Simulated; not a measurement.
## Spin valve Pt(100) / 2 Fe(100) / 4 Pt(100) / 2 Fe(100) / Pt(100) and its spacer series

Aim: conductance with parallel and antiparallel films against the spacer's thickness, first Pt(100) / 2 Fe(100) / 4 Pt(100) / 2 Fe(100) / Pt(100).

Method: plane-wave DFT, PBE, PAW files, collinear spin; ballistic transport by layer matching (Landauer), zero bias; PAW set soft_1.

In doubt: warnings of the run leave room for a lower electronic state, so energies may not be the lowest and differences between runs may mislead.

### 1. The structure

The cell holds 16 atoms: 12 Pt and 4 Fe. Cell: a = 2.773 Å, b = 2.773 Å, c = 29.656 Å, α = 90.0°, β = 90.0°, γ = 90.0°. It derives from Pt and Fe. Regions: lead, 8 atoms (8 Pt); films, 8 atoms (4 Fe and 4 Pt). The structure is stacked along c, and the current runs across the ab planes.

### 2. Parallel, 4-layer spacer

Two magnetic films with parallel starting moments sit in the lead. A narrow smearing and a dense mesh are used since the coupling energy is a small difference of large numbers. Energies from -0.27 to 0.27 eV in steps of 0.036 eV cover the slope of the Fermi function at 300 K, so the program can form a conductance.

input.yaml

```yaml
crystal:
  lattice:
    - [2.7731313745, 0.0, 0.0]
    - [0.0, 2.7731313745, 0.0]
    - [0.0, 0.0, 29.6563479708]
  atoms:
    - { symbol: Pt, position: [0.0, 0.0, 0.0330603755] }
    - { symbol: Pt, position: [0.5, 0.5, 0.0991811265] }
    - { symbol: Pt, position: [0.0, 0.0, 0.1653018775] }
    - { symbol: Pt, position: [0.5, 0.5, 0.2314226285] }
    - { symbol: Fe, position: [0.0, 0.0, 0.2903018775], spin: 3.0 }
    - { symbol: Fe, position: [0.5, 0.5, 0.3419396245], spin: 3.0 }
    - { symbol: Pt, position: [0.0, 0.0, 0.4008188735] }
    - { symbol: Pt, position: [0.5, 0.5, 0.4669396245] }
    - { symbol: Pt, position: [0.0, 0.0, 0.5330603755] }
    - { symbol: Pt, position: [0.5, 0.5, 0.5991811265] }
    - { symbol: Fe, position: [0.0, 0.0, 0.6580603755], spin: 3.0 }
    - { symbol: Fe, position: [0.5, 0.5, 0.7096981225], spin: 3.0 }
    - { symbol: Pt, position: [0.0, 0.0, 0.7685773715] }
    - { symbol: Pt, position: [0.5, 0.5, 0.8346981225] }
    - { symbol: Pt, position: [0.0, 0.0, 0.9008188735] }
    - { symbol: Pt, position: [0.5, 0.5, 0.9669396245] }
magnetization:
  spin_polarized: true
kpoints:
  mp_grid: { grid: [15, 15, 1] }
hamiltonian:
  xc: pbe
  pseudopotentials: { kind: paw, paw: { folder: soft_1 } }
scf:
  occupations: { method: fermi_dirac, width: 0.05 }
output:
  transmission:
    leads: [[0, 1]]
    kmesh: [22, 22]
    e_range: [-0.27, 0.27]
    de: 0.036
  write_potential: true
  write_density: true
  volumetric_format: npy
```

On the command line:

```bash
dft run input.yaml --threads 8 --pin off --max-ram 15360MiB --backend cpu --events-out ev --progress --plain --runs-dir out
```

Numbers of over 12 decimals in the logs are rounded to 6 here.

The log of the run:

```text
Engine: dft, x86_64-unknown-linux-gnu
Pseudopotentials: kind: paw
Pseudopotential: Pt, paw, valence charge 18, recommended cutoff 420 eV (normal), soft_1/Pt.paw
Pseudopotential: Fe, paw, valence charge 16, recommended cutoff 420 eV (normal), soft_1/Fe.paw
Functional definition: PBE
  parameter kappa = 0.804
  parameter beta = 0.066725
  exchange = pbe_x(kappa = kappa, mu = beta*pi^2/3)
  correlation = pbe_c(beta = beta)
Crystal: 16 atoms, lattice volume = 228.065 Å³
Basis set: ecut = 420 eV, 4543 PW (Γ)
Bands: 176, of which v1, the nominal top of the filled ones, is band 140 counted from 1 (139 counted from 0)
Symmetry: 16 space group operations
Space group: P4/nmm (ITA 129), of the structure as read, at distance tolerance 6.1e-5 Å
Magnetic group: BNS 129.411 (UNI 1071), of the structure as read, at distance tolerance 6.1e-5 Å
k-points: 36 of 225
Non-local potential: Pt, projectors of the file, l = 0: 3, l = 1: 2, l = 2: 2, l = 3: 1
Non-local potential: Fe, projectors of the file, l = 0: 3, l = 1: 2, l = 2: 3, l = 3: 1
PAW form: soft (Blöchl's): semilocal exchange-correlation on the pseudo side does not see the compensation charge
PAW one-centre angular grid: Pt, 590 points (default); XC on 64 Gauss nodes
PAW one-centre angular grid: Fe, 590 points (default); XC on 64 Gauss nodes
Initial density: superposition of atomic densities (chi_scale 0.1, normalization cell)
Starting moments: Σ|m| = 12 μB on 4 of 16 sites
Initial wavefunctions: pseudopotential atomic-orbital guess
Functional: x = pbe(κ = 0.804, μ = 0.219515), c = pbe(β = 0.066725)
SCF iter   1: F=—  HF=-168221.852654 eV  |F-HF|=—  |Δ(HF+E_count)|=         —  Δρ=7.15e-2 (↑5.54e-2 ↓7.15e-2)  dr2=3.17e2  dr2_m=1.56e0  M=8.811 μB ∫|m|=9.486 μB  β_m=0.30  ethr=3.10e-3  ⟨swp⟩=4.9  Hψ=38707  notcnv=0  defer=617
Mixer restart at iter 1: flushing history
preconditioner: auto → Kerker (q_TF=auto, 2.823 Å⁻¹)  [metal: Δε(μ)=0.001 eV  Ē_g=8.501 eV  σ=0.050 eV  W_gap=0.01  n_scr=86 (ndim 8)  ℏωp=30.3 eV  f_vac=0.000  D(μ)=23.46/eV (n_scr^D=288)]
spin=Collinear: Kerker preconditioning applied to the charge; magnetization (m = ρ↑ − ρ↓) channel mixes plain (no charge-response kernel on spin).
SCF iter   2: F=—  HF=-168221.162725 eV  |F-HF|=—  |Δ(HF+E_count)|=   6.90e-1  Δρ=4.37e-2 (↑3.43e-2 ↓4.37e-2)  dr2=9.78e1  dr2_m=4.80e-1  M=9.280 μB ∫|m|=10.033 μB  β_m=0.51  ethr=3.10e-3  ⟨swp⟩=2.5  Hψ=20403  notcnv=0  defer=1356
SCF iter   3: F=—  HF=-168220.077920 eV  |F-HF|=—  |Δ(HF+E_count)|=    1.08e0  Δρ=2.94e-2 (↑2.94e-2 ↓2.32e-2)  dr2=2.69e2  dr2_m=1.95e-1  M=10.765 μB ∫|m|=11.257 μB  β_m=0.45  ethr=3.10e-3  ⟨swp⟩=2.1  Hψ=20123  notcnv=0  defer=1386  recentre
SCF iter   4: F=—  HF=-168219.187325 eV  |F-HF|=—  |Δ(HF+E_count)|=   8.91e-1  Δρ=1.56e-2 (↑1.56e-2 ↓1.24e-2)  dr2=2.16e1  dr2_m=2.53e-1  M=11.008 μB ∫|m|=11.587 μB  β_m=0.72  ethr=3.10e-3  ⟨swp⟩=1.9  Hψ=15053  notcnv=0  defer=1399
SCF iter   5: F=—  HF=-168218.973319 eV  |F-HF|=—  |Δ(HF+E_count)|=   2.14e-1  Δρ=2.47e-2 (↑1.41e-2 ↓2.47e-2)  dr2=1.35e1  dr2_m=1.62e-1  M=12.539 μB ∫|m|=12.988 μB  β_m=0.60  ethr=3.10e-3  ⟨swp⟩=2.0  Hψ=13730  notcnv=0  defer=1431
SCF iter   6: F=—  HF=-168219.051341 eV  |F-HF|=—  |Δ(HF+E_count)|=   7.80e-2  Δρ=9.18e-3 (↑5.51e-3 ↓9.18e-3)  dr2=6.83e-1  dr2_m=8.93e-2  M=12.581 μB ∫|m|=13.077 μB  β_m=0.80  ethr=3.10e-3  ⟨swp⟩=2.0  Hψ=15946  notcnv=0  defer=1465
SCF iter   7: F=—  HF=-168219.066238 eV  |F-HF|=—  |Δ(HF+E_count)|=   1.49e-2  Δρ=5.77e-3 (↑5.77e-3 ↓4.87e-3)  dr2=1.28e0  dr2_m=1.61e-2  M=12.672 μB ∫|m|=13.151 μB  β_m=0.80  ethr=2.44e-4  ⟨swp⟩=2.0  Hψ=14149  notcnv=0  defer=1467
SCF iter   8: F=—  HF=-168219.028369 eV  |F-HF|=—  |Δ(HF+E_count)|=   3.79e-2  Δρ=3.73e-3 (↑3.73e-3 ↓3.24e-3)  dr2=1.13e0  dr2_m=9.60e-3  M=12.773 μB ∫|m|=13.270 μB  β_m=0.67  ethr=2.44e-4  ⟨swp⟩=2.0  Hψ=14871  notcnv=0  defer=1460
SCF iter   9: F=—  HF=-168219.029907 eV  |F-HF|=—  |Δ(HF+E_count)|=   1.54e-3  Δρ=1.52e-3 (↑7.11e-4 ↓1.52e-3)  dr2=2.01e-2  dr2_m=7.28e-4  M=12.721 μB ∫|m|=13.211 μB  β_m=0.69  ethr=2.44e-4  ⟨swp⟩=1.5  Hψ=13431  notcnv=0  defer=1458
[...]
SCF iter  11: F=—  HF=-168219.032917 eV  |F-HF|=—  |Δ(HF+E_count)|=   3.92e-5  Δρ=2.88e-4 (↑2.64e-4 ↓2.88e-4)  dr2=4.99e-4  dr2_m=1.09e-4  M=12.808 μB ∫|m|=13.297 μB  β_m=0.82  ethr=9.78e-7  ⟨swp⟩=1.1  Hψ=12684  notcnv=0  defer=1454
SCF iter  12: F=—  HF=-168219.033054 eV  |F-HF|=—  |Δ(HF+E_count)|=   1.37e-4  Δρ=1.42e-4 (↑1.23e-4 ↓1.42e-4)  dr2=1.88e-4  dr2_m=1.42e-5  M=12.831 μB ∫|m|=13.322 μB  β_m=0.86  ethr=1.78e-7  ⟨swp⟩=2.1  Hψ=20675  notcnv=0  defer=1454
SCF iter  13: F=—  HF=-168219.033060 eV  |F-HF|=—  |Δ(HF+E_count)|=   6.25e-6  Δρ=1.41e-4 (↑1.41e-4 ↓1.28e-4)  dr2=1.55e-4  dr2_m=1.43e-6  M=12.836 μB ∫|m|=13.327 μB  β_m=0.66  ethr=6.72e-8  ⟨swp⟩=2.0  Hψ=21947  notcnv=0  defer=1454
SCF iter  14: F=—  HF=-168219.033035 eV  |F-HF|=—  |Δ(HF+E_count)|=   2.53e-5  Δρ=3.82e-5 (↑3.61e-5 ↓3.82e-5)  dr2=1.81e-5  dr2_m=1.40e-6  M=12.836 μB ∫|m|=13.328 μB  β_m=0.74  ethr=5.54e-8  ⟨swp⟩=2.0  Hψ=20356  notcnv=0  defer=1454
SCF iter  15: F=—  HF=-168219.033038 eV  |F-HF|=—  |Δ(HF+E_count)|=   2.61e-6  Δρ=2.21e-5 (↑1.60e-5 ↓2.21e-5)  dr2=4.15e-6  dr2_m=1.71e-7  M=12.837 μB ∫|m|=13.328 μB  β_m=0.66  ethr=6.48e-9  ⟨swp⟩=1.9  Hψ=14160  notcnv=0  defer=1454
SCF iter  16: F=—  HF=-168219.033038 eV  |F-HF|=—  |Δ(HF+E_count)|=   3.09e-7  Δρ=1.24e-5 (↑1.10e-5 ↓1.24e-5)  dr2=3.06e-6  dr2_m=6.54e-8  M=12.838 μB ∫|m|=13.329 μB  β_m=0.63  ethr=1.48e-9  ⟨swp⟩=2.0  Hψ=20397  notcnv=0  defer=1454
SCF iter  17: F=—  HF=-168219.033038 eV  |F-HF|=—  |Δ(HF+E_count)|=   3.92e-8  Δρ=8.44e-6 (↑4.38e-6 ↓8.44e-6)  dr2=8.17e-7  dr2_m=3.38e-8  M=12.838 μB ∫|m|=13.329 μB  β_m=0.82  ethr=1.09e-9  ⟨swp⟩=1.0  Hψ=12674  notcnv=0  defer=1454
SCF iter  18: F=—  HF=-168219.033038 eV  |F-HF|=—  |Δ(HF+E_count)|=   2.71e-9  Δρ=2.14e-6 (↑1.84e-6 ↓2.14e-6)  dr2=1.24e-8  dr2_m=5.87e-9  M=12.838 μB ∫|m|=13.329 μB  β_m=0.91  ethr=2.92e-10  ⟨swp⟩=1.6  Hψ=13768  notcnv=0  defer=1454
SCF iter  19: F=—  HF=-168219.033038 eV  |F-HF|=—  |Δ(HF+E_count)|=   8.35e-9  Δρ=3.62e-6 (↑1.56e-6 ↓3.62e-6)  dr2=2.22e-7  dr2_m=2.66e-9  M=12.838 μB ∫|m|=13.329 μB  β_m=0.87  ethr=4.43e-12  ⟨swp⟩=2.0  Hψ=18119  notcnv=0  defer=1454
SCF iter  20: F=-168219.033038 eV  HF=-168219.033038 eV  |F-HF|=6.69e-9  |Δ(HF+E_count)|=   4.16e-9  Δρ=6.52e-7 (↑2.95e-7 ↓6.52e-7)  dr2=6.66e-9  dr2_m=1.26e-10  M=12.838 μB ∫|m|=13.329 μB  ethr=4.43e-12  ⟨swp⟩=8.4  Hψ=46643  notcnv=0
SCF 1 converged in 20 iterations: F = -168219.033038 eV  dr2 = 6.66e-9
  greatest PAW one-centre occupation: 1.001 electrons in one spin orbital (limit 2), on the Fe atom at site 11 (counted from 0), in its partial waves of l = 1
WARN: an SCF from antiferromagnetic starting moments (0.00, 0.00, 0.00, 0.00, -3.00, -3.00, 0.00, 0.00, 0.00, 0.00, 3.00, 3.00, 0.00, 0.00, 0.00, 0.00 Bohr magnetons, atom by atom) was not made, by what the run has read of turns of its moments that order reads lower: the deck asks for what bars it, or types moments that do (magnetization.spin_polarized, in the input reference, names some of the keys), or the run goes [...]
transmission: 804 of 7956 steps passed
transmission: 1596 of 7956 steps passed
[...]
transmission: 7956 of 7956 steps passed
SCF converged after 20 iterations
Magnetization: 12.8376 μB (146.4188 up, 133.5812 down)
Absolute magnetization: 13.3314 μB (∫|ρ↑−ρ↓|, with the PAW one-centre terms)
Spin contamination: 0.8259 ħ² per cell (⟨S²⟩ above its minimum at these occupations)
Per-site moments (μB) at R_I (Å): [(0.022379, 1.143917), (0.042527, 1.143917), (0.077307, 1.143917), (0.322383, 1.083089), (2.814952, 1.026311), (2.804481, 1.026311), (0.300936, 1.083089), (0.045403, 1.143917), (0.045403, 1.143917), (0.300936, 1.083089), (2.804481, 1.026311), (2.814952, 1.026311), (0.322383, 1.083089), (0.077307, 1.143917), (0.042527, 1.143917), (0.022379, 1.143917)]
Free energy (F): -168219.033038 eV
Harris-Foulkes:  -168219.033038 eV  (|F-HF|=6.69e-9)
Internal energy: -168218.842901 eV  (E = F + TS)
E sigma→0 (E₀):  -168218.937970 eV
Entropy (-TS):   -0.190137 eV (-11.884 meV/atom)
Fermi energy:    22.334956 eV
--- Per-component energies (eV) ---
  E_band       = -2405.446813
  E_kinetic    = 8484.789653
  E_local      = -26400.009812  (includes V_loc(G=0)·N_el)
  E_nonlocal   = 3611.524987
  E_hartree    = 10421.582070
  E_xc         = -3233.085603
  E_vxc        = -3828.729426  (∫ρ·V_xc dr)
  E_paw        = -119338.023004  (= ΣΔE_a)
  E_vpaw       = -5116.195770  (= ΣTr[D̂ρ^β])
  E_aug_tail   = 0.009239  (compensation charges beyond the density's cutoff)
  E_ewald      = -41765.630431
  E_smearing   = -0.190137  (= −TS)
  E_closure    = 0.000000  (closes the sum)
  Σ components = -168219.033038   (vs F -168219.033038, Δ=0.00e0)
--- Band table (eV; the first three rows and the last of 72) ---
  k-point 0 ↑: bands = [... 136 lower, 21.1931, 21.2501, 21.4426, 21.5191, 21.5191, 21.5820, 21.5820, 21.5941, ... 32 higher]
  k-point 1 ↑: bands = [... 136 lower, 21.2089, 21.2672, 21.2872, 21.3094, 21.3223, 21.3506, 21.5626, 21.7003, ... 32 higher]
  k-point 2 ↑: bands = [... 136 lower, 21.0542, 21.0677, 21.0734, 21.1270, 21.2783, 21.2966, 21.3993, 21.4735, ... 32 higher]
  k-point 35 ↓: bands = [... 136 lower, 23.7858, 23.9666, 23.9725, 23.9871, 24.0018, 24.0249, 24.2068, 24.2679, ... 32 higher]
--- Transmission ---
  basis      : 69 plane waves across, 51 finite elements along
  points     : 78, standing for a mesh of 22 x 22
  filling    : by the input's occupations and mesh, since the crystals that have channels conduct as metals do. If one of these is a semiconductor, that mesh has misplaced its level
  energies   : 16 from -0.270000 to 0.270000 eV about the Fermi level, 0.036000 eV apart; the leads are filled to 0.000000 eV, and channels, transmission and decay are at 0.018000 eV
  crystal 0  : Pt1, at the sites [0, 1], period 1.9609 Å, over 15.69 Å; its Hamiltonian steps by up to 22.4 meV
    offset         : up to 0.0000 Å between an atom of the period and one for which it stands
    filled         : 16.8 meV over the level at which it is neutral
    channels       : 1.919421e0 up, 2.002066e0 down
    conductance    : 2.0637e15 S/m² at 300 K; may be off by some 0.0 % by where its bands' edges are placed, 7.5 % from the k-mesh, 3.3 % from the distance to neutral
    slowest decay  : 0.0161 /Å at (0.4545, 0.0909)
  junction   : crystal 0 to crystal 0, 0.70 to 28.39 Å
    transmission   : 7.741926e-1 up, 3.547701e-1 down
    conductance    : 5.6584e14 S/m² at 300 K (6.0893e14 on every other point, 5.6855e14 on every other energy)
    error estimate : 0.5 % from the energy spacing and 0.1 % from band edges of the leads and from resonances (wavevectors taken as independent; lower de), 7.9 % from the k-mesh, 5080.0 % from the steps of its leads' Hamiltonians or their offsets (lay more layers), 0.7 % from the distance to neutral
    resistance     : 1.1964e-3 Ω µm² beyond half of each lead's own
```

The job ended after 3.4 min (8 threads of Intel Xeon at 2.70GHz, shared host; peak memory 3 GiB).

Numbers from this step:

```
free energy                                                                : -168219.0330 eV
energy at zero smearing                                                    : -168218.9380 eV
Fermi energy                                                               : 22.33 eV
magnetization                                                              : 12.84 μB
absolute magnetization                                                     : 13.33 μB
cell area                                                                  : 7.690 Å²
step of the lead's potential                                               : 22.4 meV
ballistic conductance of the lead                                          : 2.06e15 S/m²
estimated errors of the lead's conductance                                 : 0, 7.5, 3.3 % (band edges, k-mesh, distance from neutral)
lead conductance per cell                                                  : 2.048 G₀
conductance of the junction                                                : 5.66e14 S/m²
junction conductance per cell                                              : 0.5616 G₀
estimated errors of the junction's conductance                             : 0.5, 0.1, 7.9, 5080, 0.7 % (energy step, band edges, k-mesh, leads' steps, distance from neutral)
area resistance that the stack adds (contact term taken off, spin by spin) : 1.196 fΩ m²
```

Per spin. Table of transmission, zone mean by energy, zero at the Fermi level:

```
energy (eV)   T up  T down
     -0.270  0.780   0.351
     -0.234  0.743   0.375
     -0.198  0.763   0.397
     -0.162  0.779   0.440
     -0.126  0.752   0.405
     -0.090  0.707   0.420
     -0.054  0.734   0.468
     -0.018  0.771   0.351
      0.018  0.774   0.355
      0.054  0.775   0.355
      0.090  0.691   0.387
      0.126  0.629   0.434
      0.162  0.616   0.393
      0.198  0.635   0.382
      0.234  0.639   0.373
      0.270  0.620   0.382
```

Per spin. The open channels, zone mean by energy, zero at the Fermi level:

```
energy (eV)  lead up  lead down
     -0.270     2.45       2.43
     -0.234     2.42       2.48
     -0.198     2.47       2.47
     -0.162     2.52       2.49
     -0.126     2.33       2.40
     -0.090     2.27       2.33
     -0.054     2.24       2.36
     -0.018     2.07       2.24
      0.018     1.92       2.00
      0.054     1.78       1.87
      0.090     1.68       1.68
      0.126     1.54       1.53
      0.162     1.42       1.44
      0.198     1.32       1.41
      0.234     1.23       1.31
      0.270     1.27       1.23
```

Transmission over k1 and k2. At -0.0180 eV from the Fermi level (the log's summary may quote the solved energy on the other side of it), spin up.

Values, 12 rows by 16 columns, each cell a mean:
```
0.89 0.45 0.72 0.58 0.03 0.00 0.00 0.27 0.17 0.17 0.00 0.00 0.05 0.78 0.62 0.45
0.70 0.77 1.46 1.56 1.18 0.88 0.84 0.91 0.82 0.89 0.83 0.94 1.28 1.61 1.22 0.79
0.34 0.20 1.19 1.56 1.43 1.29 1.12 0.88 0.93 0.92 1.19 1.33 1.45 1.55 0.84 0.21
0.01 0.00 0.80 1.17 1.37 1.24 1.15 0.85 0.93 0.88 1.25 1.26 1.36 1.07 0.53 0.00
0.01 0.04 0.76 0.97 1.18 1.01 1.04 0.90 0.69 0.96 1.03 1.09 1.10 0.95 0.53 0.02
0.00 0.26 0.81 0.93 0.85 0.94 0.82 0.37 0.62 0.48 0.89 0.89 0.90 0.90 0.69 0.13
0.00 0.24 0.85 0.96 0.83 0.89 0.98 0.65 0.41 0.77 0.98 0.83 0.89 0.95 0.71 0.12
0.01 0.00 0.76 1.01 1.43 1.16 1.03 0.95 0.91 0.96 1.07 1.30 1.31 0.95 0.50 0.00
0.03 0.02 0.94 1.42 1.35 1.34 1.27 0.79 0.92 0.86 1.40 1.30 1.39 1.35 0.61 0.03
0.92 0.63 1.48 1.63 1.43 1.08 0.95 0.95 0.91 0.96 0.95 1.18 1.50 1.65 1.19 0.64
0.24 0.59 0.98 0.98 0.43 0.35 0.33 0.66 0.51 0.54 0.33 0.36 0.49 1.13 0.89 0.50
1.66 0.65 0.43 0.91 0.05 0.01 0.01 0.00 0.00 0.00 0.01 0.01 0.07 1.08 0.23 1.04
```
Columns: k1 (b1) from -0.5 to 0.455; rows upwards: k2 (b2) from -0.5 to 0.455.

Open channels over k1 and k2. At -0.0180 eV from the Fermi level (the log's summary may quote the solved energy on the other side of it), spin up.

Values, 12 rows by 16 columns, each cell a mean:
```
0.94 0.74 1.96 3.20 2.68 1.98 1.09 1.75 3.45 1.50 1.19 2.18 3.05 2.88 1.55 0.64
2.60 2.23 1.91 2.09 1.92 1.26 0.91 2.36 3.04 1.82 0.94 1.47 1.99 2.06 1.87 2.48
3.95 2.93 2.03 2.00 2.00 1.97 1.57 2.33 2.93 1.93 1.74 2.00 2.00 2.00 2.08 3.37
3.90 1.65 1.09 1.88 2.00 2.00 2.00 2.00 2.20 2.00 2.00 2.00 2.00 1.74 0.69 2.64
2.53 1.01 1.00 1.31 1.83 2.00 2.00 2.00 2.07 2.00 2.00 2.00 1.71 1.21 0.73 1.50
2.30 3.09 3.02 3.00 2.71 2.05 2.00 2.40 3.27 2.25 2.00 2.20 2.83 3.00 3.04 3.09
2.00 1.50 1.91 2.09 2.03 2.00 2.00 2.00 2.40 2.00 2.00 2.00 2.06 2.09 1.64 1.75
3.52 1.24 0.85 1.56 1.97 2.00 2.00 2.00 2.00 2.00 2.00 2.00 1.94 1.35 0.55 1.98
4.00 2.26 1.65 2.00 2.00 2.00 1.88 2.12 2.67 1.98 1.95 2.00 2.00 1.97 1.36 3.13
3.54 2.93 2.12 2.00 2.00 1.74 1.15 2.45 3.00 1.91 1.27 1.88 2.00 2.00 2.29 3.10
0.98 1.33 1.63 2.67 1.69 0.73 0.55 1.87 3.29 1.37 0.56 0.86 2.13 2.45 1.50 1.26
2.67 0.70 2.11 3.71 4.00 3.83 2.60 2.00 2.66 2.00 2.98 4.00 4.00 3.39 1.34 1.12
```
Columns: k1 (b1) from -0.5 to 0.455; rows upwards: k2 (b2) from -0.5 to 0.455.

The lead's potential steps by 22 meV from period to period, small in itself. The program estimates the junction's conductance to 7.9 % from the k-mesh, 0.7 % from the leads' distance from neutral and 5080 % from their steps; more lead layers would test the latter.

By hand: 1/G − 1/G_lead = 1/0.5658 − 1/2.064 = 1.28 fΩ m² with G in 10¹⁵ S/m²; the program, which takes the two spins apart, gives 1.20.

(Part 1 of 3 ends here.)

[Logs are printed without paths, hosts, clocks, repeated set-up lines and the standing remarks that a program may print on its own settings, such as how far it seeks lower states.]

[Hosts, paths, dates, database ids (printed as entryN), source tags and the programs' standing remarks are cut or masked in the printed files.]
